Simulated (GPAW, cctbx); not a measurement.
# Reading charge transfer from structure factors

LiAg3Cl4, Pm-3m (no. 221), a = 5.5551 Å, b = 5.5551 Å, c = 5.5551 Å, α = 90.00°, β = 90.00°, γ = 90.00°.

```csv
atom,mult.,x,y,z
Ag1,3,0,0,1/2
Cl1,3,1/2,0,1/2
Cl2,1,0,0,0
Li1,1,1/2,1/2,1/2
```

The cell is our own: ordered rocksalt alloy in the eight-atom cube, 3 of 4 Li sites given to Ag.

Absolute values of the static structure factors of the conventional cell from DFT (PBE, GPAW) against free spherical atoms, in electrons:

| hkl | d (Å) | free atoms | crystal |
| --- | --- | --- | --- |
| 010 | 5.555 | 42.17 | 42.08 |
| 011 | 3.928 | 40.43 | 40.39 |
| 111 | 3.207 | 70.51 | 69.89 |
| 020 | 2.778 | 170.16 | 170.47 |
| 021 | 2.484 | 36.27 | 36.28 |
| 121 | 2.268 | 35.17 | 35.21 |
| 022 | 1.964 | 148.40 | 148.34 |
| 122 | 1.852 | 32.43 | 32.48 |
| 030 | 1.852 | 32.43 | 32.39 |
| 031 | 1.757 | 31.66 | 31.66 |

**Question.** Which way does charge move, and which reflections show it best?

Project each element's phase sum on the total phase. At low angle |F| should rise if density moves to atoms that scatter in phase and fall if it moves to atoms that scatter against it.

| hkl | Ag in phase | Cl in phase | Li in phase | change (e) | (%) |
| --- | --- | --- | --- | --- | --- |
| 010 | +1.0 | 0.0 | -1.0 | -0.09 | -0.2 |
| 011 | +1.0 | 0.0 | -1.0 | -0.04 | -0.1 |
| 111 | +3.0 | -4.0 | +1.0 | -0.63 | -0.9 |
| 020 | +3.0 | +4.0 | +1.0 | +0.30 | +0.2 |
| 021 | +1.0 | 0.0 | -1.0 | +0.01 | 0.0 |
| 121 | +1.0 | 0.0 | -1.0 | +0.04 | +0.1 |
| 022 | +3.0 | +4.0 | +1.0 | -0.06 | 0.0 |
| 122 | +1.0 | 0.0 | -1.0 | +0.05 | +0.2 |

Low-angle reflections that set elements apart and change by more than 0.05 e: 010, 111 and 122. The real-space density gives Voronoi charges Ag +0.23, Cl -0.21, Li +0.15 e. The signs that these charges predict hold for 010 and 111 and fail for 122, so the simple rule can't give the direction here. The reflections see the density near the nuclei and the atoms' change of size and shape; Voronoi cells count what crosses the midplanes.

Measured cost of the runs behind these results (LiAg3Cl4), on shared hosts:

| program | run | level | atoms | k-mesh | cutoff | hardware | wall time |
| --- | --- | --- | --- | --- | --- | --- | --- |
| GPAW | relaxation | PBE | 8 | 4×4×4 | 650 eV | 4 MPI ranks of Arm Neoverse N1 | 2 min |
| GPAW | SCF and density | PBE | 8 | 4×4×4 | 600 eV | 4 MPI ranks of Arm Neoverse N1 | 34 s |
| cctbx | structure factors | – | – | – | – | 1 thread of Arm Neoverse N1 | 0.58 s |

Each time is that of one step. Some steps read the files of earlier runs, which need not all be listed here.

[Outputs are excerpts: Python notices, other lines and further rows are left out; steps that failed or that the build refused (PBEsol, TPSS) are not shown.]

[Logs are printed without paths, hosts, clocks, repeated set-up lines and the standing remarks that a program may print on its own settings, such as how far it seeks lower states.]
